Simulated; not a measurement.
## ScAlB4 (built on the sites of a database entry of ScB2), mode at q = (0, -0.5, -0.5) of 184.6i cm⁻¹, pattern of space group no. 4: energy from the parent against largest atomic shift, fitted and tested on a withheld row

System: ScAlB4 (built on the sites of a database entry of ScB2), mode at q = (0, -0.5, -0.5) of 184.6i cm⁻¹, pattern of space group no. 4, 2 Sc, 2 Al and 8 B in the cell. Cell as run: a = 4.235, b = 4.235, c = 5.989 Å, angles 90.0, 90.0, 90.0°, 12 atoms. From the study “ScAlB4 (built on the sites of a database entry of ScB2): a soft mode frozen in”.

Method: DFT LDA, scalar-relativistic, plane waves, PAW. Settings shared by all rows: cutoff 420 eV, Methfessel-Paxton occupations, smearing width 0.2 eV. Each path keeps the symmetry of its pattern, so a lower phase may lie along a pattern not tried. The starting cell was built on a prototype and not taken from a measurement, so the phase need not exist.

Results; the value marked ? is withheld:

```
largest atomic shift (Å)  energy from the parent (meV/atom)
                       0                                0.0
                    0.04                               -0.8
                    0.08                               -3.2
                    0.14                               -8.9
                    0.22                                  ?
                    0.32                              -23.3
                    0.45                                0.6
                     0.6                              111.9
```

What energy from the parent should the row at largest atomic shift = 0.22 Å hold? Fit a suitable law to the other rows.

**Law.** Measured from the parent, where it is zero, the energy is expanded in even powers of the amplitude, as for a mode whose two signs are alike. In symbols, E = c2 u² + c4 u⁴ + c6 u⁶, with energy from the parent in meV/atom.

**Fit.** Least squares on 6 rows gives c2 = -495.572, c4 = 2750.04 and c6 = -1416.85.

```
largest atomic shift (Å)  computed     fit  computed − fit
                    0.04      -0.8   -0.79           -0.01
                    0.08      -3.2   -3.06           -0.14
                    0.14      -8.9   -8.67           -0.23
                    0.32     -23.3  -23.43            0.13
                    0.45       0.6    0.65           -0.05
                     0.6     111.9  111.89            0.01
```

The quadratic term is negative, so the parent is unstable along this mode; the fit's minimum lies at u = 0.312 Å, 23.5 meV/atom down.

**Prediction.** At largest atomic shift = 0.22 Å the law predicts -17.70 meV/atom. The computed value is -17.8 meV/atom, 0.10 below the prediction. The row lies between fitted rows, so this is an interpolation. The miss is smaller than the rms residual of the fit, 0.13.

Measured cost of this study's runs, whether or not they are used above (LDA, ScAlB4, cutoff 420 eV), all on 8 threads of Arm Neoverse N1, shared host:

| run | atoms | k-mesh | q-mesh | runs | wall time |
| --- | --- | --- | --- | --- | --- |
| SCF | 6 | 6×6×6 | – | 1 | 0.76 s |
| cell relaxation | 6 | 6×6×6 | – | 1 | 10 s |
| cell relaxation | 6 | 10×10×10 | – | 1 | 7.1 s |
| SCF | 6 | 10×10×10 | – | 1 | 1.5 s |
| cell relaxation | 6 | 12×12×12 | – | 1 | 9.9 s |
| DFPT phonons | 6 | 12×12×12 | – | 1 | 55 s |
| DFPT phonons | 6 | 12×12×12 | 4×4×4 | 1 | 20 min |
| SCF | 12 | 8×8×6 | – | 24 | 5.2 to 12 s each |
| cell relaxation | 12 | 8×8×6 | – | 2 | 5.6 to 5.8 min each |

[Logs are printed without paths, hosts, clocks, repeated set-up lines and the standing remarks that a program may print on its own settings, such as how far it seeks lower states.]

[Hosts, paths, dates, database ids (printed as entryN), source tags and the programs' standing remarks are cut or masked in the printed files.]
